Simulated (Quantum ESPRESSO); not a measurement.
# GaN (6H polytype, cell built by hand): band edges, effective masses and transport, part 4 of 7

Aim: where do the bands of GaN (6H polytype, cell built by hand) have their extrema, how heavy are electrons and holes, and what Seebeck coefficient follows?

Quantum ESPRESSO 7.5; DFT PBEsol, scalar-relativistic, plane waves, GBRV ultrasoft pseudopotentials.

So far, gap on the ground-state mesh (eV): step 2 (a first look on a coarse mesh) 1.72; step 3 (relaxing the structure) 1.79. The relaxed cell has a = 3.180, c = 15.566 Å (conventional setting).

## (5) Band mesh and path

Transport needs the bands over the whole zone. They are solved at fixed density on 18×18×4 points, with empty bands.

File nscf.in:

```
&CONTROL
  verbosity = 'high'
  calculation = 'nscf'
  prefix      = 'x'
  outdir      = './tmp'
  pseudo_dir  = './pseudo'
/
&SYSTEM
  nbnd = 90
  ibrav       = 0
  nat         = 12
  ntyp        = 2
  ecutwfc     = 45.0
  ecutrho     = 270.0
  occupations = 'fixed'
/
&ELECTRONS
  diago_full_acc = .true.
  diago_thr_init = 1.0d-9
  conv_thr         = 1.0d-12
  mixing_beta      = 0.7
  electron_maxstep = 100
/
ATOMIC_SPECIES
 Ga     69.7230  Ga.upf
 N      14.0070  N.upf
CELL_PARAMETERS angstrom
     3.179582543    0.000000000    0.000000000
    -1.589791271    2.753599255    0.000000000
     0.000000000    0.000000000   15.565945956
ATOMIC_POSITIONS crystal
 Ga     0.000000000   0.000000000   0.000030926
 Ga     0.333333333   0.666666667   0.166502465
 Ga     0.666666667   0.333333333   0.333215335
 Ga     0.000000000   0.000000000   0.500030926
 Ga     0.666666667   0.333333333   0.666502465
 Ga     0.333333333   0.666666667   0.833215335
 N      0.000000000   0.000000000   0.125142728
 N      0.333333333   0.666666667   0.291707624
 N      0.666666667   0.333333333   0.458400921
 N      0.000000000   0.000000000   0.625142728
 N      0.666666667   0.333333333   0.791707624
 N      0.333333333   0.666666667   0.958400921
K_POINTS automatic
 18 18 4 0 0 0
```

Started as:

```sh
$ OMP_NUM_THREADS=1 mpirun -n 4 pw.x -nk 4 -in nscf.in > nscf.out
```

The program printed:

```text
[banner, memory and clock lines left out]
Program PWSCF v.7.5

     Atomic positions and unit cell read from directory:
     ./tmp/x.save/

     Message from routine setup:
     using ibrav=0 with symmetry is DISCOURAGED, use correct ibrav instead

     G-vector sticks info

     bravais-lattice index     =            0
     lattice parameter (alat)  =       6.0085  a.u.
     unit-cell volume          =     919.6932 (a.u.)^3
     number of atoms/cell      =           12
     number of atomic types    =            2
     number of electrons       =       144.00
     number of Kohn-Sham states=           90
     kinetic-energy cutoff     =      45.0000  Ry
     charge density cutoff     =     270.0000  Ry
     Exchange-correlation= SLA  PW   PSX  PSC
                           (   1   4  10   8   0   0   0)

     celldm(1)=   6.008540  celldm(2)=   0.000000  celldm(3)=   0.000000
     celldm(4)=   0.000000  celldm(5)=   0.000000  celldm(6)=   0.000000

     crystal axes: (cart. coord. in units of alat)
               a(1) = (   1.000000   0.000000   0.000000 )
               a(2) = (  -0.500000   0.866025   0.000000 )
               a(3) = (   0.000000   0.000000   4.895594 )

     reciprocal axes: (cart. coord. in units 2 pi/alat)
               b(1) = (  1.000000  0.577350 -0.000000 )
               b(2) = (  0.000000  1.154701  0.000000 )
               b(3) = (  0.000000 -0.000000  0.204265 )

     PseudoPot. # 1 for Ga read from file:
     ./pseudo/Ga.upf
     Pseudo is Ultrasoft + core correction, Zval = 19.0
     Using radial grid of  871 points,  6 beta functions with:
                l(1) =   0
                l(2) =   0
                l(3) =   1
                l(4) =   1
                l(5) =   2
                l(6) =   2
     Q(r) pseudized with  8 coefficients,  rinner =    1.250   1.250   1.250
                                                       1.250   1.250

     PseudoPot. # 2 for N  read from file:
     ./pseudo/N.upf
     Pseudo is Ultrasoft + core correction, Zval =  5.0
     Using radial grid of  729 points,  4 beta functions with:
                l(1) =   0
                l(2) =   0
                l(3) =   1
                l(4) =   1
     Q(r) pseudized with  8 coefficients,  rinner =    0.900   0.900   0.900

     atomic species   valence    mass     pseudopotential
     Ga               19.00    69.72300     Ga( 1.00)
     N                 5.00    14.00700     N ( 1.00)

     12 Sym. Ops. (no inversion) found ( 6 have fractional translation)

   Cartesian axes

     site n.     atom                  positions (alat units)
         1        Ga     tau(   1) = (   0.0000000   0.0000000   0.0001514  )
         2        Ga     tau(   2) = (  -0.0000000   0.5773503   0.8151285  )
         3        Ga     tau(   3) = (   0.5000000   0.2886751   1.6312871  )
         4        Ga     tau(   4) = (   0.0000000   0.0000000   2.4479485  )
         5        Ga     tau(   5) = (   0.5000000   0.2886751   3.2629256  )
         6        Ga     tau(   6) = (  -0.0000000   0.5773503   4.0790842  )
         7        N      tau(   7) = (   0.0000000   0.0000000   0.6126480  )
         8        N      tau(   8) = (  -0.0000000   0.5773503   1.4280822  )
         9        N      tau(   9) = (   0.5000000   0.2886751   2.2441449  )
        10        N      tau(  10) = (   0.0000000   0.0000000   3.0604451  )
        11        N      tau(  11) = (   0.5000000   0.2886751   3.8758793  )
        12        N      tau(  12) = (  -0.0000000   0.5773503   4.6919420  )

   Crystallographic axes

     site n.     atom                  positions (cryst. coord.)
         1        Ga     tau(   1) = (  0.0000000  0.0000000  0.0000309  )
         2        Ga     tau(   2) = (  0.3333333  0.6666667  0.1665025  )
         3        Ga     tau(   3) = (  0.6666667  0.3333333  0.3332153  )
         4        Ga     tau(   4) = (  0.0000000  0.0000000  0.5000309  )
         5        Ga     tau(   5) = (  0.6666667  0.3333333  0.6665025  )
         6        Ga     tau(   6) = (  0.3333333  0.6666667  0.8332153  )
         7        N      tau(   7) = (  0.0000000  0.0000000  0.1251427  )
         8        N      tau(   8) = (  0.3333333  0.6666667  0.2917076  )
         9        N      tau(   9) = (  0.6666667  0.3333333  0.4584009  )
        10        N      tau(  10) = (  0.0000000  0.0000000  0.6251427  )
        11        N      tau(  11) = (  0.6666667  0.3333333  0.7917076  )
        12        N      tau(  12) = (  0.3333333  0.6666667  0.9584009  )

     number of k points=   111
                       cart. coord. in units 2pi/alat
        k(    1) = (   0.0000000   0.0000000   0.0000000), wk =   0.0015432
        k(    2) = (   0.0000000   0.0000000   0.0510663), wk =   0.0030864
        k(    3) = (   0.0000000   0.0000000  -0.1021326), wk =   0.0015432
        k(    4) = (   0.0000000   0.0641500   0.0000000), wk =   0.0092593
        k(    5) = (   0.0000000   0.0641500   0.0510663), wk =   0.0185185
        k(    6) = (   0.0000000   0.0641500  -0.1021326), wk =   0.0092593
        [...]

                       cryst. coord.
        k(    1) = (   0.0000000   0.0000000   0.0000000), wk =   0.0015432
        k(    2) = (   0.0000000   0.0000000   0.2500000), wk =   0.0030864
        k(    3) = (   0.0000000   0.0000000  -0.5000000), wk =   0.0015432
        k(    4) = (   0.0000000   0.0555556   0.0000000), wk =   0.0092593
        k(    5) = (   0.0000000   0.0555556   0.2500000), wk =   0.0185185
        k(    6) = (   0.0000000   0.0555556  -0.5000000), wk =   0.0092593
        [...]

     Dense  grid:    69033 G-vectors     FFT dimensions: (  32,  32, 160)

     Smooth grid:    37439 G-vectors     FFT dimensions: (  25,  25, 128)

     Dynamical RAM for                 wfc:       6.44 MB

     Dynamical RAM for     wfc (w. buffer):       6.44 MB

     Dynamical RAM for           str. fact:       2.11 MB

     Dynamical RAM for           local pot:       0.00 MB

     Dynamical RAM for          nlocal pot:      11.16 MB

     Dynamical RAM for                qrad:       2.64 MB

     Dynamical RAM for          rho,v,vnew:       6.91 MB

     Dynamical RAM for           G-vectors:       4.24 MB

     Dynamical RAM for          h,s,v(r/c):       1.48 MB

     Dynamical RAM for          <psi|beta>:       0.21 MB

     Dynamical RAM for                 psi:      12.88 MB

     Dynamical RAM for                hpsi:      12.88 MB

     Dynamical RAM for                spsi:      12.88 MB

     Dynamical RAM for      wfcinit/wfcrot:      13.06 MB

     Dynamical RAM for           addusdens:      51.35 MB

     Check: negative core charge=   -0.000001

     The potential is recalculated from file :
     ./tmp/x.save/charge-density

     Starting wfcs are   96 randomized atomic wfcs

     Band Structure Calculation
     Davidson diagonalization with overlap

     Computing kpt #:     1  of    28 on this pool

     Computing kpt #:     2  of    28 on this pool

     Computing kpt #:     3  of    28 on this pool

     Computing kpt #:     4  of    28 on this pool

     Computing kpt #:     5  of    28 on this pool

     Computing kpt #:     6  of    28 on this pool

     Computing kpt #:     7  of    28 on this pool

     Computing kpt #:     8  of    28 on this pool

     Computing kpt #:     9  of    28 on this pool

     Computing kpt #:    10  of    28 on this pool

     Computing kpt #:    11  of    28 on this pool

     Computing kpt #:    12  of    28 on this pool

     Computing kpt #:    13  of    28 on this pool

     Computing kpt #:    14  of    28 on this pool

     Computing kpt #:    15  of    28 on this pool

     Computing kpt #:    16  of    28 on this pool

[...]
Computing kpt #:    21  of    28 on this pool

     Computing kpt #:    22  of    28 on this pool

     Computing kpt #:    23  of    28 on this pool

     Computing kpt #:    24  of    28 on this pool

     Computing kpt #:    25  of    28 on this pool

     Computing kpt #:    26  of    28 on this pool

     Computing kpt #:    27  of    28 on this pool

     Computing kpt #:    28  of    28 on this pool

     ethr =  1.00E-09,  avg # of iterations = 34.0

     End of band structure calculation

          k = 0.0000 0.0000 0.0000 (  4647 PWs)   bands (ev):

   -81.6928 -81.6928 -81.6923 -81.6923 -81.6920 -81.6914 -81.6783 -81.6781
   -81.6757 -81.6757 -81.6757 -81.6757 -81.6502 -81.6500 -81.6482 -81.6482
   -81.6481 -81.6481  -5.1787  -4.8886  -4.8660  -4.3804  -4.3628  -4.2095
    -2.5924  -2.5897  -2.5897  -2.5776  -2.5776  -2.5454  -2.5454  -2.5338
    -2.5338  -2.5038  -2.5038  -2.5027  -2.5027  -2.4833  -2.4639  -2.2845
    -2.2845  -2.2780  -2.2780  -2.2527  -2.2527  -2.2495  -2.2495  -2.2143
    -2.2143  -2.2041  -2.2041  -1.8201  -1.7980  -0.9885   3.6600   5.3921
     5.4133   8.5089   8.5355   9.8160   9.8160  10.0306  10.0306  10.0652
    10.0652  10.5398  10.5398  10.5609  10.5609  10.8105  10.8265  10.8265
    12.6122  14.1575  14.3202  15.1362  15.3032  15.3776  19.2382  19.4946
    19.6106  19.8687  20.0783  20.8261  20.8261  20.9851  20.9851  21.2130
    21.2527  21.2527

          k = 0.0000 0.0000 0.0511 (  4683 PWs)   bands (ev):

   -81.6928 -81.6928 -81.6925 -81.6925 -81.6922 -81.6918 -81.6787 -81.6783
   -81.6759 -81.6759 -81.6757 -81.6757 -81.6506 -81.6502 -81.6483 -81.6483
   -81.6481 -81.6481  -5.1579  -5.0010  -4.7386  -4.4744  -4.2958  -4.2184
    -2.5883  -2.5883  -2.5868  -2.5799  -2.5799  -2.5431  -2.5431  -2.5351
    -2.5351  -2.5339  -2.5037  -2.5037  -2.5030  -2.5030  -2.3789  -2.2835
[...]
21.2692  21.2692

          k = 0.0000 0.0000-0.1021 (  4694 PWs)   bands (ev):

[...]
21.3091  21.3091

          k = 0.0000 0.0642 0.0000 (  4697 PWs)   bands (ev):

[...]
21.2485  21.2814

     [... levels at further points cut ...]
          k = 0.3333 0.5774-0.1021 (  4674 PWs)   bands (ev):

[...]
-2.5225  -2.5225  -2.4767  -2.4767  -2.4369  -2.4369  -2.3874  -2.3874
    -2.3757  -2.3757  -2.3717  -2.3717  -2.3172  -2.3172  -2.2972  -2.2972
    -2.2877  -2.2877  -2.2604  -2.2604  -2.2324  -2.2324  -2.2313  -2.2313
    -0.5279  -0.5279  -0.4926  -0.4926  -0.4797  -0.4797   4.6752   4.6752
     4.7614   4.7614   5.0375   5.0375   6.1552   6.1552   6.6999   6.6999
     7.1497   7.1497   8.4188   8.4188   8.7248   8.7248   8.9544   8.9544
    16.4662  16.4662  16.8065  16.8065  17.4474  17.4474  18.4702  18.4702
    18.5504  18.5504  18.6303  18.6303  20.0576  20.0576  21.0025  21.0025
    21.1856  21.1856

     highest occupied, lowest unoccupied level (ev):    10.8265   12.6122

     XML data file, pseudopotentials, collected wavefunctions
```

The job ended after 3.7 min (4 MPI ranks of Arm Neoverse V1, shared host; peak memory 0.12 GiB).

This step gave:

```
gap on the band mesh : 1.786 eV
```

[end of part 4 of 7]

[Launcher and loader lines and one remark on files are left out of these logs.]

[Logs are printed without paths, hosts, clocks, repeated set-up lines and the standing remarks that a program may print on its own settings, such as how far it seeks lower states.]

[Hosts, paths, dates, database ids (printed as entryN), source tags and the programs' standing remarks are cut or masked in the printed files.]
